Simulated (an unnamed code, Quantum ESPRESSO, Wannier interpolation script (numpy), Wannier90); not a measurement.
# Do two codes agree on the Hall response of 1T BiSCl monolayer?, part 2 of 2

The same cell of 1T BiSCl monolayer goes through two programs. Which numbers are robust?

unnamed code, and Quantum ESPRESSO with Wannier90; PBE, plane waves, spinors with spin–orbit coupling; Wannier interpolation.

So far. Step 7 (Berry-phase sums): On the meshes from coarse to fine the spin Hall component z:xy at 300 K reads -0.014, -0.014 and -0.014 (hbar/e) e²/h. The value is small. Step 8 (Self-consistent run, Quantum ESPRESSO): The run, held to time reversal, converged; its Fermi energy lies at -1.81 eV on this program's zero.

## Step 9: States on the Wannier mesh

Level of this step: PBE plane-wave DFT on spinors with spin-orbit coupling, PseudoDojo norm-conserving fully relativistic potentials (Quantum ESPRESSO).

This interface needs every point of a uniform mesh, without symmetry, and many empty states for the outer window.

File nscf.in:

```
&control
  calculation = 'nscf', prefix = 'w', outdir = './tmp', pseudo_dir = './pseudo', verbosity = 'low'
/
&system
  ibrav = 0, nat = 3, ntyp = 3
  ecutwfc = 56
  occupations = 'smearing', smearing = 'fd', degauss = 0.003675
  nbnd = 91
  noncolin = .true., lspinorb = .true.
  nosym = .true., noinv = .true.
/
&electrons
  conv_thr = 1e-09, mixing_beta = 0.4, mixing_mode = 'plain', electron_maxstep = 100, diago_full_acc = .true.
/
CELL_PARAMETERS angstrom
 4.06767122 0.00000000 -0.00000000
 -2.03383561 3.52270661 0.00000000
 -0.00000000 0.00000000 15.90000000
ATOMIC_SPECIES
 Bi 1.0 Bi.upf
 S 1.0 S.upf
 Cl 1.0 Cl.upf
ATOMIC_POSITIONS crystal
 Bi 0.00000000 0.00000000 0.50715053
 S 0.33333333 0.66666667 0.59654461
 Cl 0.66666667 0.33333333 0.39630486
K_POINTS crystal
16
 0.0000000000 0.0000000000 0.0000000000 0.06250000
 0.0000000000 0.2500000000 0.0000000000 0.06250000
 0.0000000000 0.5000000000 0.0000000000 0.06250000
 ... (the rest of the uniform mesh)
```

Run with:

```console
> OMP_NUM_THREADS=1 mpirun -n 4 pw.x -nk 4 -in nscf.in > nscf.out
```

Log:

```text
[excerpt: banner, timings and solver notes left out]
[banner, memory and clock lines left out]
     bravais-lattice index     =            0
     lattice parameter (alat)  =       7.6868  a.u.
     unit-cell volume          =    1537.5032 (a.u.)^3
     number of atoms/cell      =            3
     number of atomic types    =            3
     number of electrons       =        28.00
     number of Kohn-Sham states=           91
     kinetic-energy cutoff     =      56.0000  Ry
     charge density cutoff     =     224.0000  Ry
[...]
9.9567   9.9698  10.2269  10.2322  10.5828  10.6031  10.6978  10.7083
    10.7698  10.8007  11.2798  11.2944  11.6113  11.6239  11.9796  12.0124
    12.1381  12.2012  12.5432  12.5793  12.6903  12.7777  12.8359  12.9139
    13.7112  13.7292  14.1693  14.2576  14.3336  14.3517  14.8137  14.8353
    15.3728  15.4436  15.5804
     the Fermi energy is    -1.8647 ev
     (compare with:    -1.8077 eV, computed in scf)
     XML data file, pseudopotentials, collected wavefunctions
```

## Step 10: The interface to Wannier90

Overlaps between neighbouring points give spreads and the position operator; the spin matrices serve the spin current.

File pw2wan.in:

```
&inputpp
  outdir = './tmp', prefix = 'w', seedname = 'w'
  write_mmn = .true., write_amn = .true., write_spn = .true., spn_formatted = .true.
/
```

Run with:

```console
> OMP_NUM_THREADS=1 mpirun -n 4 pw2wannier90.x -in pw2wan.in > pw2wannier90.out
```

Log:

```text
[excerpt: banner, timings and solver notes left out]
[banner, memory and clock lines left out]
     Reading nscf_save data
     ./tmp/w.save/
     IMPORTANT: XC functional enforced from input :
     Exchange-correlation= PBE
                           (   1   4   3   4   0   0   0)
     Any further DFT definition will be discarded
     Please, verify this is what you really want
     Reading collected, re-writing distributed wavefunctions
      Spin CASE ( non-collinear )
  Wannier mode is: standalone
  -----------------
  *** Reading nnkp
  -----------------
[...]
0.000000    0.000000    1.982384  1  1  1    1.000000
[... cut ...]
  *** Compute  A projections
  Number of local k points =       16
  AMN calculated
  ---------------
  *** Compute  M
  ---------------
  Number of local k points =       16
  MMN calculated
  ------------------
  *** Compute  Spin
  ------------------
  Number of local k points =       16
  SPIN calculated
  *** Orbital terms are not computed
  *** SHC terms are not computed
  ----------------
  *** Write bands
  ----------------
  *** Plot info is not printed
  *** Parity info is not printed
  ------------
  *** Stop pp
  ------------
     Internal routines:
     Internal routines:
```

## Step 11: Wannier90

The subspace is chosen for smoothness across the zone with the frozen states kept; with no localisation steps the functions are the projections of the trial orbitals on that subspace.

File w.win:

```
num_wann = 24
num_bands = 81
exclude_bands = 1-10
dis_win_max = 15.08
dis_froz_max = 1.44
dis_num_iter = 40
dis_conv_tol = 1e-7
dis_mix_ratio = 0.8
num_iter = 0
conv_tol = 1e-6
conv_window = 4
num_print_cycles = 50
guiding_centres = true
spinors = true
spn_formatted = true
write_u_matrices = true
begin projections
f=0.000000,0.000000,0.507151:s;p
f=0.333333,0.666667,0.596545:s;p
f=0.666667,0.333333,0.396305:s;p
end projections
begin unit_cell_cart
ang
 4.06767122 0.00000000 -0.00000000
 -2.03383561 3.52270661 0.00000000
 -0.00000000 0.00000000 15.90000000
end unit_cell_cart
begin atoms_frac
Bi 0.00000000 0.00000000 0.50715053
S 0.33333333 0.66666667 0.59654461
Cl 0.66666667 0.33333333 0.39630486
end atoms_frac
mp_grid = 4 4 1
begin kpoints
 0.0000000000 0.0000000000 0.0000000000
 0.0000000000 0.2500000000 0.0000000000
 0.0000000000 0.5000000000 0.0000000000
 ... (the rest of the uniform mesh)
end kpoints
```

Run with:

```console
> OMP_NUM_THREADS=1 mpirun -n 4 wannier90.x w > wannier90.out
```

Log:

```text
[excerpt: banners, tables of k-points and intermediate centres left out]
                                    SYSTEM
                                    ------
                              Lattice Vectors (Ang)
                    a_1     4.067671   0.000000  -0.000000
                    a_2    -2.033836   3.522707   0.000000
                    a_3    -0.000000   0.000000  15.900000
                   Unit Cell Volume:     227.83448  (Ang^3)
                        Reciprocal-Space Vectors (Ang^-1)
                    b_1     1.544664   0.891812   0.000000
[...]
 All done: wannier90 exiting
```

This step gave:

| Item | Value |
| --- | --- |
| gauge-invariant spread | 24.60 Å² |
| diagonal spread | 0.01688 Å² |
| off-diagonal spread | 12.02 Å² |
| total spread | 36.63 Å² |

Interpolated by postw90 (geninterp) along a path through the zone, the model misses the run's bands near the Fermi energy by 13 meV r.m.s. (44 meV at most).

## Step 12: Berry-phase sums

The same sums are made on Wannier90's model.

A script takes Wannier90's subspace and gauge as they are, with no iterations of its own, and reads the exact spin matrices. Pairs of states closer than 0.02 eV are damped in the spin and orbital sums (the key broadening serves the optics alone). Meshes are rounded to multiples of the Wannier mesh, and the results are averaged over the point group, which imposes its zeros and equalities. The cell holds 15.9 Å along the normal, vacuum included. Logs give S/cm of that cell; tables and results give the sheet's conductance, and components with a current or field along the normal have no meaning.

File berry.in:

```
seed = w
model = wannier90
reduce_mesh = true
fermi_energy = -1.86005
temperature = 300
threads = 4
meshes = 48 48 1  100 100 1  148 148 1
outer_window = -16.9 15.08
frozen_window = -16.9 1.44
broadening = 0.05
plane = -0.5 -0.5 -0.0  1 0 0  0 1 0
plane_points = 61
```

Run with:

```console
> python berry.py berry.in
```

Log:

```text
Wannier interpolation of Berry-phase quantities

 bands 81, functions 24, k-points 16 (4 4 1), neighbours 8
 states in the outer window: 66 to 80; frozen: 20 to 22
 subspace: Omega_I = 24.6009 A^2 [...]; least singular value of the projections 5.95e-01; [...]; share on the trial orbitals 0.9688
 total spread 36.6342 A^2
   n      centre (A)                     spread (A^2)
   1    0.0000    0.0000    8.0670     1.4364
   2    0.0000    0.0000    8.0670     1.4364
   3    0.0000    0.0000    8.1202     2.4861
   4    0.0000    0.0000    8.1202     2.4861
   5    0.0000    0.0593    8.0817     2.4090
   6    0.0000    0.0593    8.0817     2.4090
[...]
sums are averaged over 12 operations of the point group (6 with time reversal)
 model ready after 0 s

 anomalous Hall conductivity at the Fermi level (S/cm)
   mesh            T = 0: yz          zx          xy    |  T: yz          zx          xy       seconds   points summed
   48   48    1          0.0         0.0         0.0  |         0.0         0.0         0.0       0.6      2304
  100  100    1          0.0         0.0         0.0  |         0.0         0.0         0.0       0.3      1040
  148  148    1          0.0         0.0         0.0  |         0.0         0.0         0.0       0.6      2128
 mesh 48 48 1: spin Hall z:xy x:yz y:zx       4.7       3.5       5.0; orbital      35.9      33.5      54.0; Nernst   0.000   0.000   0.000
 mesh 100 100 1: spin Hall z:xy x:yz y:zx       4.7       3.5       5.0; orbital      35.9      33.5      54.0; Nernst   0.000   0.000   0.000
 mesh 148 148 1: spin Hall z:xy x:yz y:zx       4.7       3.5       5.0; orbital      35.9      33.5      54.0; Nernst   0.000   0.000   0.000
 largest part removed by the averaging on the shifted mesh 48 48 1 (noise of model and mesh): ahc 0, shc 0, ohc 0

 at the Fermi level, T = 300 K: states below 18.000, density of states 0.000 /eV a cell
[...]
plasma energies xx yy zz (eV):    0.000    0.000    0.000
[...]
spin Hall conductivity ((hbar/e) S/cm); rows current, columns field
   x         0.8        0.0        0.0
             0.0       -0.8        3.5
             0.0       -5.0        0.0
   y         0.0       -0.8       -3.5
            -0.8        0.0        0.0
             5.0        0.0        0.0
   z         0.0        4.7        0.0
            -4.7        0.0        0.0
             0.0        0.0        0.0
 orbital (atom-centred) Hall conductivity ((hbar/e) S/cm); rows current, columns field
   x         5.4        0.0        0.0
             0.0       -5.4       33.5
             0.0      -54.0        0.0
   y         0.0       -5.4      -33.5
            -5.4        0.0        0.0
            54.0        0.0        0.0
   z         0.0       35.9        0.0
           -35.9        0.0        0.0
             0.0        0.0        0.0
[...]
curvature map on 61 x 61 points: largest |Omega| x y z (A^2)        1.7        1.7        2.5

 done after 3 s
```

The job ended after 3.3 s (4 threads; peak memory 0.12 GiB; 7.3 s of CPU time).

The model follows the run's bands within 2.15 eV of the Fermi energy to 13 meV r.m.s. and 44 meV at worst, inside the 50 and 400 meV that were set as limits.

On the meshes from coarse to fine the spin Hall component z:xy at 300 K reads 0.019, 0.019 and 0.019 (hbar/e) e²/h. The value is small.

## Step 13: The two chains compared

Potentials: norm-conserving in the unnamed code, norm-conserving in Quantum ESPRESSO (PseudoDojo in both, but not the same files for Bi). Cutoffs 720 and 761.9 eV, self-consistent meshes 6×6×1 and 6×6×1, smearing 0.05 and 0.05 eV.

```tsv
quantity	unnamed code	Quantum ESPRESSO
spin Hall conductivity ((hbar/e) e²/h)	-0.014	0.019
miss along the path near the Fermi energy, r.m.s. (eV)	0.01320	0.0134
```

The runs together. The spin Hall conductivity by shift of the Fermi energy, zero at the neutral filling; values in (hbar/e) e²/h:

```tsv
shift of the Fermi energy (eV)	unnamed code	Quantum ESPRESSO
-1.50	0.114	0.122
-1.40	0.014	0.025
-1.30	-0.126	-0.124
-1.20	-0.537	-0.519
-1.10	-0.617	-0.591
-1.00	-0.611	-0.591
-0.90	-0.411	-0.454
-0.80	-0.039	-0.019
-0.65	0.191	0.245
-0.55	0.061	0.079
-0.45	-0.012	0.021
-0.35	-0.014	0.019
-0.25	-0.014	0.019
-0.15	-0.014	0.019
-0.05	-0.014	0.019
0.00	-0.014	0.019
0.05	-0.014	0.019
0.15	-0.014	0.019
0.25	-0.014	0.019
0.35	-0.014	0.019
0.45	-0.014	0.019
0.55	-0.023	0.009
0.65	-0.16	-0.122
0.80	-0.205	-0.158
0.90	-0.168	-0.126
1.00	-0.117	-0.081
1.10	-0.051	-0.021
1.20	0.027	0.057
1.30	0.121	0.158
1.40	0.25	0.289
1.50	0.441	0.461
```

## Step 14: Summary of results

```
spin Hall conductivity, unnamed           : -0.014 (hbar/e) e²/h
spin Hall conductivity, Quantum ESPRESSO  : 0.019 (hbar/e) e²/h
direct gap between filled and empty bands : open
Z₂ index of the sheet                     : 0
```

What this shows: At the Fermi energy the spin Hall values are small in both programs, -0.014 and 0.019. The Z₂ index is 0: no edge states are protected by time reversal. Both models are summed by one script on like meshes, so this tests the states and the Wannier functions, not the sum. The spin operators differ too: projected for the unnamed code, exact for Quantum ESPRESSO. The orbital Hall values in the logs, 0.137 and 0.147, use the same shells but different trial orbitals. Only the intrinsic part is computed; wherever there are carriers, scattering adds side-jump and skew parts of either sign.

[Logs and program files are shortened in this print: banners, set-up blocks, solver, clock and traceback lines can be left out without a mark of their own.]

[Logs are printed without paths, hosts, clocks, repeated set-up lines and the standing remarks that a program may print on its own settings, such as how far it seeks lower states.]

[Hosts, paths, dates, database ids (printed as entryN), source tags and the programs' standing remarks are cut or masked in the printed files.]

[Where a cell is said to come from a database of computed structures, the database is the Materials Project.]

[Lattice constants of own cells that a recipe calls measured were typed without a cited source.]

[This study's Quantum ESPRESSO runs used version 7.5.]
